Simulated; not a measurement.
# GeSe2 monolayer (2H): modes against uniaxial strain along the armchair direction, normal to a, with the width clamped, part 2 of 2

Aim: how do the optical modes of GeSe2 monolayer (2H) shift and split under this strain?

DFT PBE, scalar-relativistic, plane waves, PAW; PAW set soft_1.

So far, highest optical mode at the zone centre (no LO-TO term) (cm⁻¹): step 4 (modes at rest) 181; step 6 (strain 5 %) 185.

### Step 7. A member of the series: uniaxial strain of -3 % along the armchair direction, normal to a, with the width clamped (continued)

Step by step:

```csv
step,energy less that of the first step (eV),largest force component (eV/Å)
1,0.0000,0.0484
2,-0.0001,0.0416
3,-0.0003,0.0070
4,-0.0003,0.0040
5,-0.0003,0.0000
```

The run keeps the 4 symmetry operations that it works with, so distortions that break them were not tested.

The relaxed structure:

```
Ge Se
1.0
     3.53413    0.00000    0.00000
    -1.76707    2.96883    0.00000
     0.00000    0.00000   30.46000
Ge Se
1 2
Direct
  0.33243 0.66487 0.32830
  0.66712 0.33423 0.38409
  0.66712 0.33423 0.27251
```

Numbers from this step:

```yaml
area_per_atom: 3.497 Å²
```

The largest force component left is 0.0085 meV/Å.

### Step 8. Zone-centre modes of the member: uniaxial strain of -3 % along the armchair direction, normal to a, with the width clamped

The zone-centre modes follow for uniaxial strain of -3 % along the armchair direction, normal to a, with the width clamped.

Input file input.yaml:

```yaml
crystal:
  lattice:
    - [3.5341328992, 0.0, 0.0]
    - [-1.7670664496, 2.968829405, 0.0]
    - [0.0, 0.0, 30.46]
  atoms:
    - { symbol: Ge, position: [0.3324347157, 0.6648694315, 0.3282994091] }
    - { symbol: Se, position: [0.6671159755, 0.334231951, 0.384090864] }
    - { symbol: Se, position: [0.6671159755, 0.334231951, 0.2725079542] }
  periodic: [true, true, false]
kpoints:
  mp_grid: { grid: [15, 15, 1] }
hamiltonian:
  xc: pbe
  pseudopotentials: { kind: paw, paw: { folder: soft_1 } }
scf:
  occupations: { method: methfessel_paxton, width: 0.2 }
output:
  eigenvalues: true
phonons:
  method: dfpt
```

On the command line:

```bash
dft run input.yaml --threads 4 --pin off --max-ram 16384MiB --backend cpu --events-out ev --progress --plain --runs-dir out
```

The job ended after 2.3 min (4 threads of Arm Neoverse V1, shared host; peak memory 2.1 GiB; 8.9 min of CPU time).

Numbers from this step:

```
sum-rule residual before enforcement                    : 5.11e-5 eV/Å²
highest optical mode at the zone centre (no LO-TO term) : 172.2 cm⁻¹
lowest optical zone-centre mode                         : -76.2 cm⁻¹
```

Patterns of degenerate modes are one choice out of their space. The modes at Γ (shares of kinetic energy by element, %) (negative means imaginary):

| mode | frequency (cm⁻¹) | symmetry | Ge % | Se % |
| --- | --- | --- | --- | --- |
| 1 | -76.2 | A2 | 0 | 100 |
| 2 | -72.1 | B1 | 0 | 100 |
| 3 | 0.0 | acoustic | 32 | 68 |
| 4 | 0.0 | acoustic | 31 | 69 |
| 5 | 0.0 | acoustic | 31 | 69 |
| 6 | 132.9 | B2 | 68 | 32 |
| 7 | 140.0 | A1 | 68 | 32 |
| 8 | 164.3 | B1 | 68 | 32 |
| 9 | 172.2 | A1 | 0 | 100 |

Displacements in mode 1 (-76.2 cm⁻¹), the largest set to 1:
```
Ge1  0.00  0.00  0.00
Se2  1.00  0.00  0.00
Se3 -1.00  0.00  0.00
```

Displacements in mode 9 (172.2 cm⁻¹), the largest set to 1:
```
Ge1  0.00 -0.09  0.00
Se2  0.00  0.04  1.00
Se3  0.00  0.04 -1.00
```

The lowest optical mode is imaginary, 76.2i cm⁻¹, so the energy falls along it, and the highest lies at 172.2 cm⁻¹.

Between step 4 and this run (strain -3 %) the value for the highest optical mode at the zone centre (no LO-TO term) moves from 181 cm⁻¹ to 172 cm⁻¹ (-5 %).

### Step 9. All members side by side

The members are set side by side, also those not shown above.

Energies are extrapolated to zero smearing, and E0 is that at rest; imaginary frequencies occur in the series; the cell is clamped and the atoms are relaxed; all runs use 15×15×1 k points and Methfessel-Paxton smearing of 0.2 eV. State of the crystal along the series:

| strain (%) | E - E0 (meV/atom) |
| --- | --- |
| -3 | 7.031 |
| -2 | 3.133 |
| -1 | 0.7925 |
| 0 | 0 |
| 1 | 0.6905 |
| 2 | 2.775 |
| 3 | 6.171 |
| 4 | 10.81 |
| 5 | 16.61 |

Optical modes are counted from below at rest and tracked from member to member by their patterns, and modes that stay within 0.3 cm⁻¹ of each other stand once; labels, where given, are those at rest, then, where named, those of the strained cell; imaginary frequencies occur in the series; the cell is clamped and the atoms are relaxed; all runs use 15×15×1 k points and Methfessel-Paxton smearing of 0.2 eV. Optical modes along the series:

| strain (%) | optical mode 1 E'' single part (cm⁻¹) | optical mode 2 E'' to A2 single part (cm⁻¹) | optical mode 3 E' to A1 single part (cm⁻¹) | optical mode 4 E' single part (cm⁻¹) | optical mode 5 A2'' (cm⁻¹) | optical mode 6 A1' to A1 (cm⁻¹) |
| --- | --- | --- | --- | --- | --- | --- |
| -3 | -72.12 | -76.2 | 140 | 132.9 | 164.3 | 172.2 |
| -2 | -78.22 | -80.75 | 138.3 | 133.2 | 168.1 | 176.8 |
| -1 | -83.35 | -84.56 | 135.5 | 132.8 | 170.7 | 179.3 |
| 0 | -87.9 | -87.9 | 132.1 | 132.1 | 172.1 | 181.1 |
| 1 | -92.15 | -90.96 | 128.1 | 131 | 172.8 | 182.7 |
| 2 | -96.25 | -93.83 | 123.8 | 129.8 | 172.8 | 184.2 |
| 3 | -100.1 | -96.75 | 119.3 | 128.4 | 172.2 | 185.4 |
| 4 | -103.7 | -99.6 | 114.4 | 127 | 171.1 | 185.7 |
| 5 | -106.9 | -102.3 | 109.2 | 125.7 | 169.9 | 184.6 |

Value and slope at zero strain of a cubic (a lower polynomial where under five rows exist) through the rows within 2 % of rest. Slopes at rest:

| mode | frequency (cm⁻¹) | shift per percent of strain (cm⁻¹) |
| --- | --- | --- |
| optical mode 3 E' to A1 single part | 132.1 | -3.7 |
| optical mode 4 E' single part | 132 | -0.88 |
| optical mode 5 A2'' | 172.1 | 1.05 |
| optical mode 6 A1' to A1 | 181.2 | 1.62 |

### Step 10. Outcome

```json
{
 "members": "9",
 "highest optical mode at the zone centre (no LO-TO term), at rest": "181.1 cm⁻¹",
 "optical mode 3 E' to A1 single part, shift per percent": "-3.70 cm⁻¹",
 "optical mode 4 E' single part, shift per percent": "-0.88 cm⁻¹",
 "optical mode 5 A2'', shift per percent": "1.05 cm⁻¹",
 "optical mode 6 A1' to A1, shift per percent": "1.62 cm⁻¹"
}
```

What this shows: The strain lowers the symmetry: the level at 132.1 cm⁻¹ splits, into 109.2 and 125.7 cm⁻¹ at +5 %. Within 2 % of rest optical mode 4 E' single part, optical mode 5 A2'' and optical mode 6 A1' to A1 bend away from a straight line, so a single slope holds only near rest. The fastest shift in the table of slopes is -3.7 cm⁻¹ for each percent (optical mode 3 E' to A1 single part). The width is clamped, so the contraction across the strain that a free sheet shows is left out. A mode is imaginary at strain (%) -3, -2, -1, 0, 1, 2, 3, 4 and 5, where this structure is not a minimum. These are harmonic frequencies at zero temperature: anharmonic shifts, linewidths and thermal expansion are left out. With no gap, or one that is small against the smearing, the frequencies hang on the k mesh and the smearing, most of all near Kohn anomalies. A semilocal functional can close a gap that the real compound would have, so the metallic treatment may be an artefact of the level. The starting cell was built on a prototype and not taken from a measurement. Only the zone centre was solved, so an instability at another wavevector cannot show here.

[Logs are printed without paths, hosts, clocks, repeated set-up lines and the standing remarks that a program may print on its own settings, such as how far it seeks lower states.]

[Hosts, paths, dates, database ids (printed as entryN), source tags and the programs' standing remarks are cut or masked in the printed files.]
